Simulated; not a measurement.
# Phonons of ScSiGe in the AlB2 type

Question: is the lattice of ScSiGe in the AlB2 type stable, and if so, what are its coupling constant and resistivity?

Program: an electronic-structure code. Level of theory: DFT LDA, scalar-relativistic, plane waves, PAW; PAW set soft_1. Results are calculated unless marked as measured.

This is a report of a sequence of runs, with most program output left out.

The structure was built from a prototype and need not be the compound's stable phase.

## Step 1: The starting structure

The structure is hexagonal, space group P-6m2 (No. 187). The conventional cell has a = 4.205 Å, b = 4.205 Å, c = 4.416 Å, α = 90.00°, β = 90.00°, γ = 120.00°. Sc has 6 Si at 3.28 Å and 6 Ge at 3.28 Å nearest. Nearest to Si lie 3 Ge at 2.43 Å and 6 Sc at 3.28 Å. Nearest to Ge lie 3 Si at 2.43 Å and 6 Sc at 3.28 Å. Farther neighbours are not listed.

## Step 2: Rough relaxation

The start is far from rest, so a relaxation with loose thresholds does the first part.

input.yaml

```yaml
crystal:
  lattice:
    - [4.20541, 0.0, 0.0]
    - [-2.1027, 3.64199, 0.0]
    - [0.0, 0.0, 4.41568]
  atoms:
    - { symbol: Sc, position: [0.0, 0.0, 0.0] }
    - { symbol: Si, position: [0.33333333, 0.66666667, 0.5] }
    - { symbol: Ge, position: [0.66666667, 0.33333333, 0.5] }
kpoints:
  mp_grid: { grid: [6, 6, 4] }
hamiltonian:
  xc: lda
  pseudopotentials: { kind: paw, paw: { folder: soft_1 }, xc_functional: pbe }
scf:
  occupations: { method: gaussian, width: 0.1 }
output:
  forces: true
  stress: true
  eigenvalues: true
relax:
  adjacent_minimum: "off"
  f_tol: 0.05
  max_steps: 80
  cell: { stress_tol: 0.5 }
```

Command:

```
> dft run input.yaml --threads 4 --pin off --max-ram 12288MiB --backend cpu --events-out ev --progress --plain --runs-dir out
```

Wall time 6.6 s (4 threads of Intel Xeon Platinum 8488C (Sapphire Rapids), shared host); peak memory 0.5 GiB; 24 s of CPU time.

Relaxation path:

```
step  energy less that of the first step (eV)  largest force component (eV/Å)  pressure (GPa)  volume (Å³)
   1                                   0.0000                          0.0000          -12.17        67.63
   2                                  -0.4545                          0.0000           -9.92        62.15
   3                                  -0.7869                          0.0000           -5.99        56.98
   4                                  -0.9596                          0.0000           -1.67        53.04
   5                                  -1.0315                          0.0000            0.16        50.97
  6*                                  -1.0303                          0.0000            0.15        50.97
```

Relaxation steps marked * repeat the geometry before them on a plane-wave basis chosen anew for their cell, so energy and pressure can jump there.

The run keeps the 12 symmetry operations that it works with, so distortions that break them were not tested.

```
     cell as run  before  after   change
           a (Å)   4.205  4.072   -3.2 %
           b (Å)   4.205  4.072   -3.2 %
           c (Å)   4.416  3.550  -19.6 %
volume (Å³/atom)   22.54  16.99  -24.6 %
```

The relaxed structure:

```xyz
3
Lattice="4.0719 0.0000 0.0000 -2.0360 3.5264 0.0000 0.0000 0.0000 3.5496" Properties=species:S:1:pos:R:3 pbc="T T T"
Sc    0.0000    0.0000    0.0000
Si    0.0000    2.3509    1.7748
Ge    2.0360    1.1755    1.7748
```

This step gave:

* pressure: 0.1501 GPa
* volume per atom: 16.99 Å³/atom
* metallic on mesh: yes
* gap on the k-mesh: 0 eV

The largest force is now zero by symmetry and the largest stress component 0.17 GPa.

## Step 3: Relaxing cell and atoms

The structure is brought to rest under this functional.

input.yaml, the sections that differ from step 2:

```yaml
crystal:
  lattice:
    - [4.0719493095, -2.7951e-06, 0.0]
    - [-2.0359722341, 3.5264129425, 0.0]
    - [0.0, 0.0, 3.5495585935]
  atoms:
    - { symbol: Sc, position: [0.0, 0.0, 0.0] }
    - { symbol: Si, position: [0.3333333333, 0.6666666667, 0.5] }
    - { symbol: Ge, position: [0.6666666667, 0.3333333333, 0.5] }
kpoints:
  mp_grid: { grid: [9, 9, 8] }
relax:
  adjacent_minimum: "off"
  f_tol: 0.005
  max_steps: 80
  cell: { stress_tol: 0.05 }
# hamiltonian, scf, output: as in step 2
```

Run time: 10 s. Hardware: 4 threads; peak memory 0.54 GiB; 38 s of CPU time.

The steps of the relaxation:

```
step  energy less that of the first step (eV)  largest force component (eV/Å)  pressure (GPa)  volume (Å³)
   1                                   0.0000                          0.0000            1.30        50.97
   2                                  -0.0079                          0.0000            0.93        50.95
   3                                  -0.0092                          0.0000           -0.09        51.51
   4                                  -0.0092                          0.0000            0.00        51.45
   5                                  -0.0093                          0.0000            0.00        51.45
```

The log counts 1 steps on a newly chosen plane-wave basis, not all of them marked here; energy and pressure can jump at such steps.

```
conventional cell, symmetrised  before  after  change
                         a (Å)   4.072  4.114  +1.0 %
                         b (Å)   4.072  4.114  +1.0 %
                         c (Å)   3.550  3.510  -1.1 %
              volume (Å³/atom)   16.99  17.15  +1.0 %
```

Final coordinates:

```xyz
3
Lattice="4.1140 0.0000 0.0000 -2.0570 3.5629 0.0000 0.0000 0.0000 3.5104" Properties=species:S:1:pos:R:3 pbc="T T T"
Sc    0.0000    0.0000    0.0000
Si    0.0000    2.3752    1.7552
Ge    2.0570    1.1876    1.7552
```

Numbers from this step:

| Quantity | Value |
| --- | --- |
| pressure | -5.69e-4 GPa |
| volume per atom | 17.15 Å³/atom |

The largest force is now zero by symmetry and the largest stress component 0.0025 GPa.

## Step 4: Tight relaxation

No force is left; the cell is relaxed once more with another smearing and tight thresholds.

input.yaml, the sections that differ from step 3:

```yaml
crystal:
  lattice:
    - [4.1140340143, -2.824e-06, 0.0]
    - [-2.0570145615, 3.5628593804, 0.0]
    - [0.0, 0.0, 3.510433003]
  atoms:
    - { symbol: Sc, position: [0.0, 0.0, 0.0] }
    - { symbol: Si, position: [0.3333333333, 0.6666666667, 0.5] }
    - { symbol: Ge, position: [0.6666666667, 0.3333333333, 0.5] }
scf:
  occupations: { method: methfessel_paxton, width: 0.2 }
relax:
  adjacent_minimum: "off"
  f_tol: 0.001
  max_steps: 60
  cell: { stress_tol: 0.01 }
# kpoints, hamiltonian, output: as in step 3
```

Elapsed: 8.6 s, on 4 threads; peak memory 0.54 GiB.

Little changed from the start: no atom moved by 0.005 Å and no cell edge by 0.1 %.

This step gave:

```
pressure : -1.96e-4 GPa
```

The largest force is now zero by symmetry and the largest stress component 3.5e-4 GPa, small enough for phonons.

## Step 5: Phonons: q 2×2×2, k 4×4×4

Couplings are defined for a stable lattice alone, so phonons come first.

input.yaml

```yaml
crystal:
  lattice:
    - [4.1130449042, -2.8233e-06, 0.0]
    - [-2.056520007, 3.5620027856, 0.0]
    - [0.0, 0.0, 3.5120133401]
  atoms:
    - { symbol: Sc, position: [0.0, 0.0, 0.0] }
    - { symbol: Si, position: [0.3333333333, 0.6666666667, 0.5] }
    - { symbol: Ge, position: [0.6666666667, 0.3333333333, 0.5] }
kpoints:
  mp_grid: { grid: [4, 4, 4] }
hamiltonian:
  xc: lda
  pseudopotentials: { kind: paw, paw: { folder: soft_1 }, xc_functional: pbe }
scf:
  occupations: { method: methfessel_paxton, width: 0.2 }
output:
  eigenvalues: true
phonons:
  method: dfpt
  qmesh: [2, 2, 2]
  temperatures: { t_max: 1000, t_step: 50 }
  qpath:
    path:
      - [[0.0, 0.0, 0.0], [0.5, 0.0, 0.0], [0.33333333, 0.33333333, 0.0], [0.0, 0.0, 0.0], [0.0, 0.0, 0.5], [0.5, 0.0, 0.5], [0.33333333, 0.33333333, 0.5], [0.0, 0.0, 0.5]]
      - [[0.5, 0.0, 0.5], [0.5, 0.0, 0.0]]
      - [[0.33333333, 0.33333333, 0.5], [0.33333333, 0.33333333, 0.0]]
    npoints: 10
```

Run time: 18 s. Hardware: 4 threads; peak memory 0.62 GiB; 62 s of CPU time.

This step gave:

| Item | Value |
| --- | --- |
| share of imaginary modes in the plain interpolation between solved wavevectors | 0.1293 |
| highest frequency, solved or plainly interpolated | 349.9 cm⁻¹ |

Solved on the 2×2×2 mesh alone; all other wavevectors are interpolated. Phonon branches along the path, in cm⁻¹:

```
    point  branch 1  branch 2  branch 3  branch 4  branch 5  branch 6  branch 7  branch 8  branch 9
        Γ       -66         0         0         0       148       148       240       350       350
  halfway       -37       -30        52        72       135       137       210       335       346
        M      -118        44        86       105       125       166       181       310       342
  halfway      -107        66        80        93       123       164       186       306       339
        K       -67       -62        85       105       116       161       193       300       336
  halfway       -50       -33        62        85       129       143       201       331       344
        Γ       -66         0         0         0       148       148       240       350       350
  halfway       -25        43        43        66       127       127       201       340       340
        A      -106        53        53       105       105       109       186       330       330
  halfway       -59        82        91       103       127       163       202       328       333
        L       -92        74       103       144       173       213       215       323       336
  halfway       -80        70        87       160       181       213       218       312       344
        H       -48       -35        97       170       190       212       221       303       348
  halfway       -60        70        91       125       138       175       205       323       337
        A      -106        53        53       105       105       109       186       330       330
jump to L       -92        74       103       144       173       213       215       323       336
  halfway      -107        60       104       121       160       187       195       316       339
        M      -118        44        86       105       125       166       181       310       342
jump to H       -48       -35        97       170       190       212       221       303       348
  halfway       -59       -57        91       142       178       182       198       302       342
        K       -67       -62        85       105       116       161       193       300       336
```

Lowest modes at the softest wavevector of the mesh. The modes at q = (0.500, 0.500, 0.000) (shares of kinetic energy by element, %) (negative means imaginary):

```
mode  frequency (cm⁻¹)  Sc %  Si %  Ge %
   1            -118.5    99     0     0
   2              43.5     2    26    72
   3              86.1    29     8    63
   4             105.0    94     6     0
   5             125.3    47    16    37
   6             166.2    25    75     0
```

Displacements in mode 1 (-118.5 cm⁻¹), the largest set to 1, in the home cell:
```
Sc1  1.00 -0.58  0.00
Si2 -0.09  0.05  0.00
Ge3 -0.04  0.02  0.00
```

Displacements in mode 6 (166.2 cm⁻¹), the largest set to 1, in the home cell:
```
Sc1  0.00  0.00  0.45
Si2  0.00  0.00 -1.00
Ge3  0.00  0.00 -0.01
```

Among the solved wavevectors the lowest mode, translations apart, is -118 cm⁻¹, imaginary.

## Step 6: Phonons: q 3×3×2, k 6×6×6

An imaginary mode on so few k-points may come from the sampling, so the phonons are repeated with another q and k mesh.

Edit input.yaml of step 5 so:

```diff
@@ -10,3 +10,3 @@
 kpoints:
-  mp_grid: { grid: [4, 4, 4] }
+  mp_grid: { grid: [6, 6, 6] }
 hamiltonian:
@@ -20,3 +20,3 @@
   method: dfpt
-  qmesh: [2, 2, 2]
+  qmesh: [3, 3, 2]
   temperatures: { t_max: 1000, t_step: 50 }
```

Elapsed: 74 s, on 4 threads; peak memory 0.77 GiB; 4.6 min of CPU time.

This step gave:

* share of imaginary modes in the plain interpolation between solved wavevectors: 0.2272
* highest frequency, solved or plainly interpolated: 337.8 cm⁻¹

Solved on the 3×3×2 mesh alone; all other wavevectors are interpolated. Phonon branches along the path, in cm⁻¹:

```
    point  branch 1  branch 2  branch 3  branch 4  branch 5  branch 6  branch 7  branch 8  branch 9
        Γ         0         0         0        62       143       143       232       316       316
  halfway       -85       -27        -5        72       106       143       196       312       318
        M       -87        35        39        55       118       148       153       308       321
  halfway       -95       -55        64        69       117       157       175       300       331
        K      -118        23        64        82       113       163       192       297       338
  halfway       -97        13        37        72        91       152       189       308       322
        Γ         0         0         0        62       143       143       232       316       316
  halfway       -33       -33        85       112       116       116       220       312       312
        A       -87       -87       108       108       110       182       184       308       308
  halfway        36        47        65       104       114       169       190       310       312
        L       -57        18        67       135       150       191       196       302       315
  halfway       -75       -57       -53       156       165       198       199       299       320
        H       -97       -86       -70       165       180       198       210       297       324
  halfway        10        39        40       116       126       174       192       309       315
        A       -87       -87       108       108       110       182       184       308       308
jump to L       -57        18        67       135       150       191       196       302       315
  halfway       -50       -37        44        98       147       160       180       305       318
        M       -87        35        39        55       118       148       153       308       321
jump to H       -97       -86       -70       165       180       198       210       297       324
  halfway       -97       -84       -65       140       173       182       189       297       331
        K      -118        23        64        82       113       163       192       297       338
```

Lowest modes at the softest wavevector of the mesh. The modes at q = (-0.333, -0.333, 0.000) (shares of kinetic energy by element, %) (negative means imaginary):

```
mode  frequency (cm⁻¹)  Sc %  Si %  Ge %
   1            -117.5     0    34    66
   2              22.6    96     0     4
   3              63.6   100     0     0
   4              82.4     0     0   100
   5             112.9     0   100     0
   6             163.2   100     0     0
```

Displacements in mode 1 (-117.5 cm⁻¹), the largest set to 1, in the home cell (x, y, z of the real part, then of the imaginary part):
```
Sc1  0.00  0.00  0.00  0.00  0.00  0.00
Si2  0.47 -0.88  0.00  0.88  0.47  0.00
Ge3  0.86  0.03  0.00  0.03 -0.86  0.00
```

Displacements in mode 6 (163.2 cm⁻¹), the largest set to 1, in the home cell:
```
Sc1 0.00 0.00 1.00
Si2 0.00 0.00 0.00
Ge3 0.00 0.00 0.00
```

The modes has structure finer than the step of the table below, so its rows give means over 10 cm⁻¹, whole bins alone (the curve runs from -128 to 358 cm⁻¹). Peaks (cm⁻¹: height): Ge -39.0: 0.0107, 104.5: 0.0177, 147.3: 0.0208, 315.2: 0.0201; Sc -39.0: 0.022, 64.8: 0.00925, 196.1: 0.0311; Si 193.1: 0.0111, 309.1: 0.0596.

Phonopy on the run's constants, 15x15x17 mesh, Gaussian sigma 3.5 cm⁻¹. Modes against wavenumber; means over each step; values in 1/cm⁻¹/cell:

```
wavenumber (cm⁻¹)       Ge       Sc       Si
             -120   3.1e-4   1.2e-5   1.6e-4
             -110  0.00219   5.4e-4  0.00110
             -100  0.00492  0.00390  0.00257
              -90  0.00593  0.00944  0.00346
              -80  0.00544   0.0107  0.00322
              -70  0.00606   0.0106  0.00326
              -60  0.00706   0.0128  0.00378
              -50  0.00762   0.0152  0.00342
              -40   0.0101   0.0204  0.00429
              -30  0.00744   0.0144  0.00309
              -20  0.00420  0.00671  0.00175
              -10  0.00223  0.00404  0.00103
                0   7.4e-4  0.00176   3.5e-4
               10  0.00191  0.00323   8.5e-4
               20  0.00213  0.00293   9.6e-4
               30  0.00328  0.00558  0.00141
               40  0.00463  0.00576  0.00210
               50  0.00545  0.00789  0.00231
               60  0.00740  0.00887  0.00357
               70  0.00971  0.00695  0.00567
               80  0.01000  0.00464  0.00555
               90  0.00939  0.00501  0.00498
              100   0.0142  0.00640  0.00614
              110   0.0158  0.00836  0.00773
              120   0.0127  0.00880  0.00684
              130   0.0138  0.00975  0.00652
              140   0.0173   0.0110  0.00664
              150   0.0188  0.00921  0.00676
              160   0.0130   0.0107  0.00740
              170  0.00998   0.0111  0.00864
              180  0.00933   0.0125  0.00845
              190  0.00776   0.0243   0.0103
              200  0.00368   0.0190  0.00749
              210   8.2e-4  0.00393  0.00241
              220   3.8e-4  0.00186   8.4e-4
              230   1.1e-4   6.0e-4   2.4e-4
              240   3.6e-6   2.4e-5   7.5e-6
              250        0        0        0
              260        0        0        0
              270        0        0        0
              280        0        0   4.2e-6
              290   1.9e-4   1.2e-5  0.00363
              300  0.00442   2.3e-4   0.0371
              310   0.0154   3.5e-4   0.0575
              320   0.0170   3.6e-4   0.0415
              330  0.00619   1.3e-4   0.0132
              340   8.8e-4   8.7e-6  0.00174
              350   9.0e-6        0   1.6e-5
```

No LO-TO term; unit eigenvectors of the mass-weighted matrix. The modes at Γ (shares of kinetic energy by element, %):

```
mode  frequency (cm⁻¹)  symmetry  Sc %  Si %  Ge %
   1               0.0   unnamed    31    19    50
   2               0.0   unnamed    31    19    50
   3               0.0   unnamed    31    19    50
   4              62.5      A2''     4    58    39
   5             142.9        E'    69     6    25
   6             142.9        E'    69     6    25
   7             231.5      A2''    65    23    11
   8             316.4        E'     0    74    26
   9             316.4        E'     0    74    26
```

Displacements in mode 4 (62.5 cm⁻¹), the largest set to 1:
```
Sc1  0.00  0.00  0.20
Si2  0.00  0.00  1.00
Ge3  0.00  0.00 -0.51
```

Displacements in mode 5 (142.9 cm⁻¹), the largest set to 1:
```
Sc1  0.09  1.00  0.00
Si2 -0.03 -0.39  0.00
Ge3 -0.04 -0.47  0.00
```

Among the solved wavevectors the lowest mode, translations apart, is -118 cm⁻¹, imaginary.

## Step 7: Summary of results

| Item | Value |
| --- | --- |
| phonon run of the rows without a label of their own | LDA, q 3×3×2, k 6×6×6 |
| softest mode on the q mesh | -118 cm⁻¹ at q = (-0.333, -0.333, 0) |
| highest frequency, solved or plainly interpolated | 338 cm⁻¹ |

In words: The lattice is dynamically unstable at this level: a mode at q = (-0.333, -0.333, 0) is imaginary, 118i cm⁻¹, so no harmonic coupling constant or resistivity is defined for this structure. These meshes are coarse, and single modes of a metal can move by tens of cm⁻¹ with the k mesh. The coarser mesh found an imaginary mode at another wavevector, which this mesh lacks. The phonon runs are not spin-polarised. The PAW files were made for PBE; under other functionals the run regenerates their frozen core. The structure was built by hand as an ordered model, and its stability against other phases was not tested.

[Logs are printed without paths, hosts, clocks, repeated set-up lines and the standing remarks that a program may print on its own settings, such as how far it seeks lower states.]

[Hosts, paths, dates, database ids (printed as entryN), source tags and the programs' standing remarks are cut or masked in the printed files.]
